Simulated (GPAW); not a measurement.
# Collinear magnetic orders of free-standing triangular Fe monolayer, spacing 2.671 A with GPAW, part 2 of 2

Wanted: the moments of free-standing triangular Fe monolayer, spacing 2.671 A and the energy of each order that was tried.

GPAW 26.7.0; PBE; plane waves with GPAW's PAW setups, scalar-relativistic.

So far. Step 3 (Run 2 (antiferro q=(0,1/2,0) +-)): It lies 143 meV a seeded atom over the first start, and its largest moment is 2.84 μB against 2.90 μB. Step 4 (Run 3 (no spin polarisation)): It lies 1099 meV a seeded atom over the first start.

### Step 5. An attempt with other settings

An input with a fault is tried, to see how the program answers.

Input file run.py:

```python
import json
import numpy as np
from ase import Atoms
from ase.parallel import paropen, parprint
from gpaw import GPAW

atoms = Atoms(['Fe'],
    cell=[[2.671, 0.0, 0.0],
         [-1.3355, 2.313154, 0.0],
         [0.0, 0.0, 14.0]],
    scaled_positions=[[0.0, 0.0, 0.5]],
    pbc=True,
    magmoms=[2.8])
atoms.calc = GPAW(mode={'name': 'pw', 'ecut': 550},
    xc='PBE',
    kpts={'size': (12, 12, 1), 'gamma': True},
    occupations={'name': 'fermi-dirac', 'width': 0.0},
    convergence={'density': 1e-05, 'energy': 1e-05},
    maxiter=100,
    symmetry={'tolerance': 1e-4},
    txt='run.txt')
e = atoms.get_potential_energy(force_consistent=True)
res = {'free_energy': e, 'energy_sigma0': atoms.get_potential_energy(), 'fermi_energy': atoms.calc.get_fermi_level()}
res['moments'] = atoms.get_magnetic_moments().tolist()
res['total'] = atoms.get_magnetic_moment()
parprint('site moments (muB):', np.round(res['moments'], 3))
parprint(f"total moment: {res['total']:.3f} muB")
parprint(f'free energy: {e:.6f} eV')
atoms.calc.write('run.gpw')
with paropen('results.json', 'w') as f:
    json.dump(res, f)
```

Started as:

```console
OMP_NUM_THREADS=1 python3 run.py > run.log
```

Numbers of over 12 decimals in the logs are rounded to 6 here.

The program printed:

```text
site moments (muB): [2.814]
total moment: 2.847 muB
free energy: -7.209923 eV

--- run.txt ---
Input parameters:
  mode=PW(ecut=550),
  convergence={'density': 1e-05, 'energy': 1e-05},
  kpts=MonkhorstPack(size=(12, 12, 1), gamma=True),
  maxiter=100,
  occupations=Occupations(name='fermi-dirac', width=0.0),
  symmetry=Symmetry(tolerance=0.0001),
  xc=XC(name='PBE')

Diagonalizing LCAO Hamiltonian
Converting LCAO to pw mode

       Fe

Atoms  # Å, Bohr magnetons
|   | symbol |        x |        y |        z |    initial magnetic moments |
|---|--------|----------|----------|----------|-----------------------------|
| 0 |     Fe | 0.000000 | 0.000000 | 7.000000 | ( 0.0000,  0.0000,  2.8000) |

Number of symmetries: 24

BZ-sampling:
  Number of BZ points: 144
  Number of IBZ points: 19

  Monkhorst-Pack size: [12, 12, 1]
  Monkhorst-Pack shift: [0.041667, 0.041667, 0.0]

Plane wave coefficients: 2557
Cutoff: 550.0 eV

Spin-components: 2 (collinear spins)
Bands:           9
Projectors:      6
Spin-degeneracy: 1
Datatype:        complex128

Parallelization:
  kpt:    1
  domain: 1
  band:   1

Density:
  Valence electrons: 8.0
  Components: 2
  Grid points: [15 15 80]
  Charge: 0.0  # |e|

Potential:
  Grid points: [15 15 80]

[... setups left out ...]
Reference energy: -34619.454600  # eV

convergence criteria:
- Maximum integral of absolute [dens]ity change: 1e-05 electrons / valence electron
- Maximum [total energy] change in last 3 cyles: 1e-05 eV / valence electron
- Maximum integral of absolute [eigenst]ate change: 4e-08 eV^2 / valence electron
maximum number of iterations: 100

SCF iterations
|iter     |      energy | eigst |  dens |  magmom |
|---------|-------------|-------|-------|---------|
|iter:   1|       0s |   -7.435792 | +0.19 |       |  +2.8049|
|iter:   2|       1s |   -7.332110 | -1.53 | -0.74 |  +2.8071|
|iter:   3|       2s |   -7.169022 | -1.28 | -0.78 |  +2.8227|
|iter:   4|       3s |   -7.187774 | -2.11 | -1.15 |  +2.8366|
|iter:   5|       4s |   -7.202796 | -2.72 | -1.51 |  +2.8436|
|iter:   6|       4s |   -7.210053 | -2.30 | -1.64 |  +2.8509|
|iter:   7|       5s |   -7.209781 | -3.38 | -1.83 |  +2.8478|
|iter:   8|       6s |   -7.209804 | -4.04 | -1.90 |  +2.8476|
|iter:   9|       7s |   -7.209742c| -4.75 | -2.09 |  +2.8475|
|iter:  10|       7s |   -7.210004 | -3.97 | -2.27 |  +2.8475|
|iter:  11|       8s |   -7.209937 | -4.48 | -2.43 |  +2.8473|
|iter:  12|       9s |   -7.209929c| -5.61 | -2.74 |  +2.8472|
|iter:  13|      10s |   -7.209929c| -5.66 | -2.69 |  +2.8472|
|iter:  14|      11s |   -7.209926c| -5.53 | -2.83 |  +2.8472|
|iter:  15|      12s |   -7.209925c| -6.60 | -3.12 |  +2.8472|
|iter:  16|      12s |   -7.209924c| -6.48 | -3.23 |  +2.8472|
|iter:  17|      13s |   -7.209924c| -7.14 | -3.48 |  +2.8472|
|iter:  18|      14s |   -7.209924c| -6.81 | -3.65 |  +2.8472|
|iter:  19|      14s |   -7.209923c| -7.61c| -4.37 |  +2.8472|
|iter:  20|      15s |   -7.209923c| -8.47c| -5.50c|  +2.8472|

Converged in 20 steps
Energy contributions relative to reference atoms: (reference = -34619.454600)

Energy contributions:
  Kinetic:           6.639589
  Coulomb:          -5.594986
  Zero:             -0.006483
  External:          0.000000
  Xc:               -8.248043
  Entropy:           0.000000
  Spinorbit:         0.000000
  ----------------------------
  Free energy:      -7.209923
  Extrapolated:     -7.209923

dipole moment: (-3.238883, -5.609909, -0.000070)  # |e|*Ang

Total magnetic moment: (0.000000, 0.000000, 2.847222)

Local magnetic moments
|        x |        y |        z |
|----------|----------|----------|
| 0.000000 | 0.000000 | 2.813740 |  # Fe   0

Fermi level: -2.234
Eigenvalues  # (at kpt = [-0.000, -0.000, 0.000])
| band index |      eig [eV] | occ [0-1] |      eig [eV] | occ [0-1] |
|------------|---------------|-----------|---------------|-----------|
|          0 |        -7.711 |     1.000 |        -7.274 |     1.000 |
|          1 |        -5.198 |     1.000 |        -2.308 |     1.000 |
|          2 |        -4.427 |     1.000 |        -1.904 |     0.000 |
|          3 |        -4.427 |     1.000 |        -1.903 |     0.000 |
|          4 |        -3.765 |     1.000 |        -1.869 |     0.000 |
|          5 |        -3.765 |     1.000 |        -0.909 |     0.000 |
|          6 |        -2.047 |     0.000 |        -0.909 |     0.000 |
|          7 |         1.631 |     0.000 |         1.656 |     0.000 |
|          8 |         2.716 |     0.000 |         2.598 |     0.000 |

No gap
No difference between direct/indirect transitions
```

Run time: 19 s. Hardware: 1 MPI rank of Intel Xeon Platinum 8488C (Sapphire Rapids), shared host; peak memory 0.19 GiB.

The slip was no smearing. The run converged all the same, with a largest moment of 2.81 μB; whether the slip moved the result can't be read from its free energy alone.

### Step 6. Energies of the orders

These are free energies at a smearing of 0.1 eV, so its entropy term is in the differences. They are divided by the number of seeded atoms, so that cells of unlike size compare. Wavevectors q in the names are fractions of the reciprocal vectors of the first run's cell.

Orders:

```csv
start,final state,typed order kept,energy over the lowest (meV a seeded atom),largest site moment (μB),net moment (μB a primitive cell),mesh matched,CPU time (s)
ferro +,ferromagnetic,yes,0,2.896,2.986,yes,12.42
"antiferro q=(0,1/2,0) +-",antiferromagnetic,yes,142.7,2.838,0,yes,80.57
no spin polarisation,non-magnetic,-,1099,0,0,yes,9.63
```

### Step 7. Outcome

```json
{
  "lowest state found": "ferromagnetic (typed ferro +)",
  "largest site moment": "2.90 μB",
  "next state": "antiferromagnetic, 143 meV a seeded atom higher",
  "energy gained by spin polarisation": "1099 meV a seeded atom"
}
```

What this shows: The lowest state found is ferromagnetic, reached from the start ferro +, with moments up to 2.90 μB. The next state costs 143 meV a seeded atom. Only 3 starts are shown; other collinear patterns, canted and longer-period orders are not.

[Logs and program files are shortened in this print: banners, set-up blocks, solver, clock and traceback lines can be left out without a mark of their own.]

[Logs are printed without paths, hosts, clocks, repeated set-up lines and the standing remarks that a program may print on its own settings, such as how far it seeks lower states.]

[Hosts, paths, dates, database ids (printed as entryN), source tags and the programs' standing remarks are cut or masked in the printed files.]

[Where a cell is said to come from a database of computed structures, the database is the Materials Project.]
